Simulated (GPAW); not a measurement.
# Ti(0001): dipole along the normal against field, fitted and tested on a withheld row

System: Ti(0001), 7 Ti in the cell. Cell as run: a = 2.950, b = 2.950, c = 30.054 Å, angles 90.0, 90.0, 60.0°, 7 atoms. From the study “Screening of a field by a 7-layer slab of Ti(0001)”.

Method: GPAW, PAW setups; slab in vacuum, relaxation; induced dipole against applied field (GPAW 26.7.0). Settings shared by all rows: cutoff 400 eV. The runs had no spin polarisation, so a magnetic state, which thin layers of d-metal atoms can have, wasn't tested. The in-plane lattice was kept as typed, which isn't the functional's own and leaves some strain; spin-orbit coupling and temperature are left out.

The table, with one value held back:

```
field (V/Å)  dipole along the normal (e·Å)
       -0.2                        -0.1520
       -0.1                        -0.0752
      -0.05                        -0.0368
          0                         0.0016
       0.05                         0.0401
        0.1                         0.0785
        0.2                              ?
        0.3                         0.2322
```

Choose a law, fit it, and give the withheld dipole along the normal (field = 0.2 V/Å).

**Law.** In a weak field the induced dipole is proportional to the field, so the points should lie on a straight line whose intercept is the permanent dipole. In symbols, p = c0 + c1 F, with dipole along the normal in e·Å.

**Fit.** Least squares on 7 rows: the means are 0.0142857 for F and 0.0126286 for the value; the sums about the means are Sxx = 0.153571 and Sxy = 0.118012. So c1 = Sxy/Sxx = 0.768451 and c0 = 0.0126286 − c1 × 0.0142857 = 0.0016507.

| field (V/Å) | computed | fit | computed − fit |
| --- | --- | --- | --- |
| -0.2 | -0.1520 | -0.15204 | 0.00004 |
| -0.1 | -0.0752 | -0.07519 | -0.00001 |
| -0.05 | -0.0368 | -0.03677 | -0.00003 |
| 0 | 0.0016 | 0.00165 | -0.00005 |
| 0.05 | 0.0401 | 0.04007 | 0.00003 |
| 0.1 | 0.0785 | 0.07850 | 0.00000 |
| 0.3 | 0.2322 | 0.23219 | 0.00001 |

The slope, 0.768 e Å²/V, is the response of the cell; times 14.40 eV Å it is a polarisability volume α of 11.1 Å³. Over the cell's area of 7.537 Å², 4πα/A = 18.5 Å, which in a slab model is d (1 − 1/ε).

**Prediction.** At field = 0.2 V/Å the law predicts 0.15534 e·Å. The computed value is 0.1554 e·Å, within one unit of its last digit of the prediction. The row lies between fitted rows, so this is an interpolation. The miss is of the size of the rounding of the printed values.

Wall times in the study that this comes from, which may hold more runs than are used here (GPAW, whole script, PBE, Ti, 7 atoms, k-mesh 12×12, cutoff 400 eV): 8 runs, 1.7 to 7.6 min each, on 1 thread of AMD EPYC 9R45 (Zen 5), shared host.

[Logs are printed without paths, hosts, clocks, repeated set-up lines and the standing remarks that a program may print on its own settings, such as how far it seeks lower states.]

[Hosts, paths, dates, database ids (printed as entryN), source tags and the programs' standing remarks are cut or masked in the printed files.]
